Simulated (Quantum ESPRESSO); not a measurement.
# ZrO2, fluorite type, strained in the (001) plane: a series in biaxial strain in the plane, part 2 of 7

Wanted: a table for ZrO2, fluorite type, strained in the (001) plane against biaxial strain in the plane, and what can be fitted to it.

Quantum ESPRESSO 7.5; plane-wave DFT, PBE, GBRV ultrasoft pseudopotentials.

So far. Step 2 (Variable-cell relaxation of the reference):  The last row is no step: it is a fresh SCF in the final cell with a new plane-wave basis, +0 meV from the row before.

## (3) Variable-cell relaxation, -4 %

What the set-up leaves free in this member is relaxed.

Contents of m0.relax.in:

```
&control
  prefix = 'm0.relax'
  outdir = './out'
  pseudo_dir = './pseudo'
  nstep = 40
  forc_conv_thr = 0.001
  calculation = 'vc-relax'
/
&system
  ibrav = 0
  nat = 6
  ntyp = 2
  ecutwfc = 50
  ecutrho = 250
  occupations = 'fixed'
/
&electrons
  conv_thr = 1e-10
  mixing_beta = 0.6
  electron_maxstep = 120
/
&ions
/
&cell
  cell_dofree = 'z'
  press_conv_thr = 0.3
/
ATOMIC_SPECIES
  Zr  91.2240  zr_pbe_v1.uspp.F.UPF
  O   15.9990  o_pbe_v1.2.uspp.F.UPF
CELL_PARAMETERS angstrom
  3.47232346464000 0.00000000000000 0.00000000000000
  0.00000000000000 3.47232346464000 0.00000000000000
  0.00000000000000 0.00000000000000 5.11520831100000
ATOMIC_POSITIONS crystal
  Zr  0.000000000000 0.000000000000 0.000000000000
  O   0.500000000000 0.000000000000 0.250000000000
  O   0.000000000000 0.500000000000 0.250000000000
  Zr  0.500000000000 0.500000000000 0.500000000000
  O   0.500000000000 0.000000000000 0.750000000000
  O   0.000000000000 0.500000000000 0.750000000000
K_POINTS automatic
  6 6 6 0 0 0
```

On the command line:

```bash
$ OMP_NUM_THREADS=1 mpirun -n 4 pw.x -nk 4 -in m0.relax.in > m0.relax.out
```

The log of the run:

```text
[banner, memory and clock lines left out]
Program PWSCF v.7.5 starts
[citation notice left out]

[...]
Message from routine setup:
[...]
bravais-lattice index     =            0
     lattice parameter (alat)  =       6.5617  a.u.
     unit-cell volume          =     416.1983 (a.u.)^3
     number of atoms/cell      =            6
     number of atomic types    =            2
     number of electrons       =        48.00
     number of Kohn-Sham states=           24
     kinetic-energy cutoff     =      50.0000  Ry
     charge density cutoff     =     250.0000  Ry
     scf convergence threshold =      1.0E-10
     mixing beta               =       0.6000
     number of iterations used =            8  plain     mixing
     energy convergence thresh.=      1.0E-04
     force convergence thresh. =      1.0E-03
     press convergence thresh. =      3.0E-01
     Exchange-correlation= SLA  PW   PBE  PBE
                           (   1   4   3   4   0   0   0)
     nstep                     =           40

[...]
PseudoPot. # 1 for Zr read from file:
     ./pseudo/zr_pbe_v1.uspp.F.UPF
     Pseudo is Ultrasoft + core correction, Zval = 12.0
     Generated by new atomic code, or converted to UPF format
     Using radial grid of  887 points,  6 beta functions with:
                l(1) =   0
                l(2) =   0
                l(3) =   1
                l(4) =   1
                l(5) =   2
                l(6) =   2
     Q(r) pseudized with  6 coefficients,  rinner =    1.200   1.200   1.200
                                                       1.200   1.200

     PseudoPot. # 2 for O  read from file:
     ./pseudo/o_pbe_v1.2.uspp.F.UPF
     Pseudo is Ultrasoft + core correction, Zval =  6.0
     Generated by new atomic code, or converted to UPF format
     Using radial grid of  737 points,  5 beta functions with:
                l(1) =   0
                l(2) =   0
                l(3) =   1
                l(4) =   1
                l(5) =   2
     Q(r) pseudized with  8 coefficients,  rinner =    0.900   0.900   0.900
                                                       0.900   0.900

     atomic species   valence    mass     pseudopotential
     Zr               12.00    91.22400     Zr( 1.00)
     O                 6.00    15.99900     O ( 1.00)

     16 Sym. Ops., with inversion, found

[...]
number of k points=    40
[...]
Dense  grid:    27845 G-vectors     FFT dimensions: (  36,  36,  50)

     Smooth grid:    19843 G-vectors     FFT dimensions: (  30,  30,  45)

     Check: negative core charge=   -0.000005

     Initial potential from superposition of free atoms

     starting charge      47.9957, renormalised to      48.0000

     negative rho (up, down):  1.165E-01 0.000E+00
     Starting wfcs are   42 randomized atomic wfcs

     per-process dynamical memory:    40.4 Mb

     Self-consistent Calculation

     iteration #  1     ecut=    50.00 Ry     beta= 0.60
     Davidson diagonalization with overlap
     ethr =  1.00E-02,  avg # of iterations =  1.9

     negative rho (up, down):  1.207E-01 0.000E+00

     total energy              =    -327.40047587 Ry
     estimated scf accuracy    <       2.25943755 Ry

     iteration #  2     ecut=    50.00 Ry     beta= 0.60
[...]
negative rho (up, down):  1.226E-01 0.000E+00

[...]
total energy              =    -328.05624544 Ry
     estimated scf accuracy    <       1.70998501 Ry

     iteration #  3     ecut=    50.00 Ry     beta= 0.60
[...]
negative rho (up, down):  1.239E-01 0.000E+00

[...]
total energy              =    -328.34496070 Ry
     estimated scf accuracy    <       0.02407461 Ry

     iteration #  4     ecut=    50.00 Ry     beta= 0.60
[...]
negative rho (up, down):  1.243E-01 0.000E+00

[...]
total energy              =    -328.37161155 Ry
     estimated scf accuracy    <       0.07403280 Ry

     iteration #  5     ecut=    50.00 Ry     beta= 0.60
[...]
negative rho (up, down):  1.257E-01 0.000E+00

[...]
total energy              =    -328.36423955 Ry
     estimated scf accuracy    <       0.02110973 Ry

     iteration #  6     ecut=    50.00 Ry     beta= 0.60
[...]
negative rho (up, down):  1.251E-01 0.000E+00

[...]
total energy              =    -328.37106475 Ry
     estimated scf accuracy    <       0.00220289 Ry

[...]
iteration # 17     ecut=    50.00 Ry     beta= 0.60
[...]
negative rho (up, down):  1.251E-01 0.000E+00

[...]
total energy              =    -328.37178045 Ry
     estimated scf accuracy    <          3.7E-09 Ry

     iteration # 18     ecut=    50.00 Ry     beta= 0.60
[...]
negative rho (up, down):  1.251E-01 0.000E+00

[...]
total energy              =    -328.37178045 Ry
     estimated scf accuracy    <          3.2E-09 Ry

     iteration # 19     ecut=    50.00 Ry     beta= 0.60
[...]
negative rho (up, down):  1.251E-01 0.000E+00

[...]
total energy              =    -328.37178045 Ry
     estimated scf accuracy    <          2.3E-10 Ry

     iteration # 20     ecut=    50.00 Ry     beta= 0.60
[...]
negative rho (up, down):  1.251E-01 0.000E+00

[...]
End of self-consistent calculation

          k = 0.0000 0.0000 0.0000 (  2517 PWs)   bands (ev):

   -34.4092 -34.3259 -13.2394 -12.4476 -12.4476 -12.2369 -12.2369 -12.2279
    -5.1113  -3.5104  -2.6572  -2.2722   7.1079   7.7460   7.7460   7.7945
    10.1270  10.1270  11.9179  11.9179  12.4771  13.0147  13.0147  13.0879

          k = 0.0000 0.0000 0.1131 (  2498 PWs)   bands (ev):

   -34.4037 -34.3315 -13.1825 -12.4337 -12.4337 -12.3101 -12.2513 -12.2513
    -4.9493  -3.4417  -2.8344  -2.3743   7.3816   7.8444   7.8444   8.0786
     9.8006   9.8006  11.8737  12.1959  12.1959  12.5556  13.0301  13.0301

[...]
highest occupied level (ev):    13.5549

!    total energy              =    -328.37178045 Ry
     estimated scf accuracy    <          7.4E-11 Ry

     The total energy is the sum of the following terms:
     one-electron contribution =     -38.72519070 Ry
     hartree contribution      =      52.26738253 Ry
[...]
Final enthalpy           =    -328.3740812292 Ry

     File ./out/m0.relax.bfgs deleted, as requested
Begin final coordinates
     new unit-cell volume =    423.04237 a.u.^3 (    62.68841 Ang^3 )
     density =      6.52800 g/cm^3

CELL_PARAMETERS (angstrom)
   3.472323465   0.000000000   0.000000000
   0.000000000   3.472323465   0.000000000
   0.000000000   0.000000000   5.199324392

ATOMIC_POSITIONS (crystal)
Zr               0.0000000000        0.0000000000        0.0000000000
O                0.5000000000        0.0000000000        0.2500000001
O                0.0000000000        0.5000000000        0.2500000001
Zr               0.5000000000        0.5000000000        0.5000000000
O                0.5000000000        0.0000000000        0.7499999999
O                0.0000000000        0.5000000000        0.7499999999
End final coordinates

[...]
Final scf calculation at the relaxed structure.
     The G-vectors are recalculated for the final unit cell
     Results may differ from those at the preceding step.

     G-vector sticks info

     bravais-lattice index     =            0
     lattice parameter (alat)  =       6.5617  a.u.
     unit-cell volume          =     423.0424 (a.u.)^3
     number of atoms/cell      =            6
     number of atomic types    =            2
     number of electrons       =        48.00
     number of Kohn-Sham states=           24
     kinetic-energy cutoff     =      50.0000  Ry
     charge density cutoff     =     250.0000  Ry
     scf convergence threshold =      1.0E-12
     mixing beta               =       0.6000
     number of iterations used =            8  plain     mixing
     press convergence thresh. =      3.0E-01
     Exchange-correlation= SLA  PW   PBE  PBE
                           (   1   4   3   4   0   0   0)

     celldm(1)=   6.561740  celldm(2)=   0.000000  celldm(3)=   0.000000
     celldm(4)=   0.000000  celldm(5)=   0.000000  celldm(6)=   0.000000

     crystal axes: (cart. coord. in units of alat)
               a(1) = (   1.000000   0.000000   0.000000 )
               a(2) = (   0.000000   1.000000   0.000000 )
               a(3) = (   0.000000   0.000000   1.497362 )

     reciprocal axes: (cart. coord. in units 2 pi/alat)
               b(1) = (  1.000000  0.000000  0.000000 )
               b(2) = (  0.000000  1.000000  0.000000 )
               b(3) = (  0.000000  0.000000  0.667841 )

     PseudoPot. # 1 for Zr read from file:
     ./pseudo/zr_pbe_v1.uspp.F.UPF
     Pseudo is Ultrasoft + core correction, Zval = 12.0
     Generated by new atomic code, or converted to UPF format
     Using radial grid of  887 points,  6 beta functions with:
                l(1) =   0
                l(2) =   0
                l(3) =   1
                l(4) =   1
                l(5) =   2
                l(6) =   2
     Q(r) pseudized with  6 coefficients,  rinner =    1.200   1.200   1.200
                                                       1.200   1.200

     PseudoPot. # 2 for O  read from file:
     ./pseudo/o_pbe_v1.2.uspp.F.UPF
     Pseudo is Ultrasoft + core correction, Zval =  6.0
     Generated by new atomic code, or converted to UPF format
     Using radial grid of  737 points,  5 beta functions with:
                l(1) =   0
                l(2) =   0
                l(3) =   1
                l(4) =   1
                l(5) =   2
     Q(r) pseudized with  8 coefficients,  rinner =    0.900   0.900   0.900
                                                       0.900   0.900

     atomic species   valence    mass     pseudopotential
     Zr               12.00    91.22400     Zr( 1.00)
     O                 6.00    15.99900     O ( 1.00)

     16 Sym. Ops., with inversion, found

   Cartesian axes

     site n.     atom                  positions (alat units)
         1        Zr     tau(   1) = (   0.0000000   0.0000000   0.0000000  )
         2        O      tau(   2) = (   0.5000000   0.0000000   0.3743404  )
         3        O      tau(   3) = (   0.0000000   0.5000000   0.3743404  )
         4        Zr     tau(   4) = (   0.5000000   0.5000000   0.7486809  )
         5        O      tau(   5) = (   0.5000000   0.0000000   1.1230213  )
         6        O      tau(   6) = (   0.0000000   0.5000000   1.1230213  )

     number of k points=    40
                       cart. coord. in units 2pi/alat
        k(    1) = (   0.0000000   0.0000000   0.0000000), wk =   0.0092593
        k(    2) = (   0.0000000   0.0000000   0.1113069), wk =   0.0185185
[...]
k(   40) = (  -0.5000000  -0.5000000  -0.3339206), wk =   0.0092593

     Dense  grid:    28301 G-vectors     FFT dimensions: (  36,  36,  50)

     Smooth grid:    20229 G-vectors     FFT dimensions: (  30,  30,  45)

     Check: negative core charge=   -0.000005

     Initial potential from superposition of free atoms

     starting charge      47.9957, renormalised to      48.0000

     negative rho (up, down):  1.171E-01 0.000E+00
     Starting wfcs are   42 randomized atomic wfcs

     per-process dynamical memory:    40.8 Mb

     Self-consistent Calculation

     iteration #  1     ecut=    50.00 Ry     beta= 0.60
     Davidson diagonalization with overlap
     ethr =  1.00E-06,  avg # of iterations =  6.0

     negative rho (up, down):  1.212E-01 0.000E+00

     total energy              =    -327.42987607 Ry
     estimated scf accuracy    <       2.23258359 Ry

[...]
iteration # 28     ecut=    50.00 Ry     beta= 0.60
[...]
negative rho (up, down):  1.256E-01 0.000E+00

[...]
End of self-consistent calculation

          k = 0.0000 0.0000 0.0000 (  2543 PWs)   bands (ev):

   -34.7670 -34.6931 -13.5261 -12.7836 -12.7836 -12.5956 -12.5956 -12.5801
    -5.3108  -3.6525  -2.9978  -2.5141   6.9429   7.5773   7.5773   7.6357
     9.8773   9.8773  11.7305  11.7305  12.0843  12.7138  12.8212  12.8212

          k = 0.0000 0.0000 0.1113 (  2550 PWs)   bands (ev):

   -34.7621 -34.6981 -13.4721 -12.7712 -12.7712 -12.6559 -12.6084 -12.6084
    -5.1587  -3.5886  -3.1643  -2.6067   7.2033   7.6738   7.6738   7.9043
     9.5708   9.5708  11.5052  11.9908  11.9908  12.1968  12.8316  12.8316

[...]
highest occupied level (ev):    13.3522

!    total energy              =    -328.37421725 Ry
     estimated scf accuracy    <          7.1E-14 Ry

     The total energy is the sum of the following terms:
     one-electron contribution =     -40.76004313 Ry
     hartree contribution      =      52.75423659 Ry
     xc contribution           =     -65.44859317 Ry
     ewald contribution        =    -274.91981754 Ry

     convergence has been achieved in  28 iterations

     negative rho (up, down):  1.256E-01 0.000E+00

     Forces acting on atoms (cartesian axes, Ry/au):

     atom    1 type  1   force =     0.00000000    0.00000000    0.00000000
     atom    2 type  2   force =     0.00000000    0.00000000   -0.00000000
     atom    3 type  2   force =     0.00000000    0.00000000   -0.00000000
     atom    4 type  1   force =     0.00000000    0.00000000    0.00000000
     atom    5 type  2   force =     0.00000000    0.00000000    0.00000000
     atom    6 type  2   force =     0.00000000    0.00000000    0.00000000

     Total force =     0.000000     Total SCF correction =     0.000000
     SCF correction compared to forces is large: reduce conv_thr to get better values

     Computing stress (Cartesian axis) and pressure

     negative rho (up, down):  1.256E-01 0.000E+00
          total   stress  (Ry/bohr**3)                   (kbar)     P=      178.75
   0.00182332   0.00000000   0.00000000          268.22        0.00        0.00
   0.00000000   0.00182332   0.00000000            0.00      268.22        0.00
   0.00000000   0.00000000  -0.00000121            0.00        0.00       -0.18

[...]
```

Elapsed: 40 s, on 4 MPI ranks of AMD EPYC 9R14 (Zen 4), shared host; peak memory 0.41 GiB; 2.7 min of CPU time.

Relaxation path:

| step | energy less that of the first step (eV) | largest force (eV/Å) | volume (Å³) |
| --- | --- | --- | --- |
| 1 | 0.0000 | 0.0000 | 61.67 |
| 2 | -0.0313 | 0.0000 | 62.72 |
| 3 | -0.0313 | 0.0000 | 62.69 |
| 4 | -0.0332 | 0.0000 | 62.69 |

| conventional cell, symmetrised | before | after | change |
| --- | --- | --- | --- |
| a (Å) | 3.472 | 3.472 | +0.0 % |
| b (Å) | 3.472 | 3.472 | +0.0 % |
| c (Å) | 5.115 | 5.199 | +1.6 % |
| volume (Å³/atom) | 10.28 | 10.45 | +1.6 % |

 The last row is no step: it is a fresh SCF in the final cell with a new plane-wave basis, -2 meV from the row before.

Read from the output:

* free energy: -4467.7588 eV
* valence top, on the run's zero: 13.35 eV

(Part 2 of 7 ends here.)

[Logs are printed without paths, hosts, clocks, repeated set-up lines and the standing remarks that a program may print on its own settings, such as how far it seeks lower states.]

[Hosts, paths, dates, database ids (printed as entryN), source tags and the programs' standing remarks are cut or masked in the printed files.]

[Maps of the electrostatic potential energy from the unnamed code leave out the sawtooth potential of an applied field or a dipole correction, so their vacuum need not be flat; planar profiles and work functions include it.]
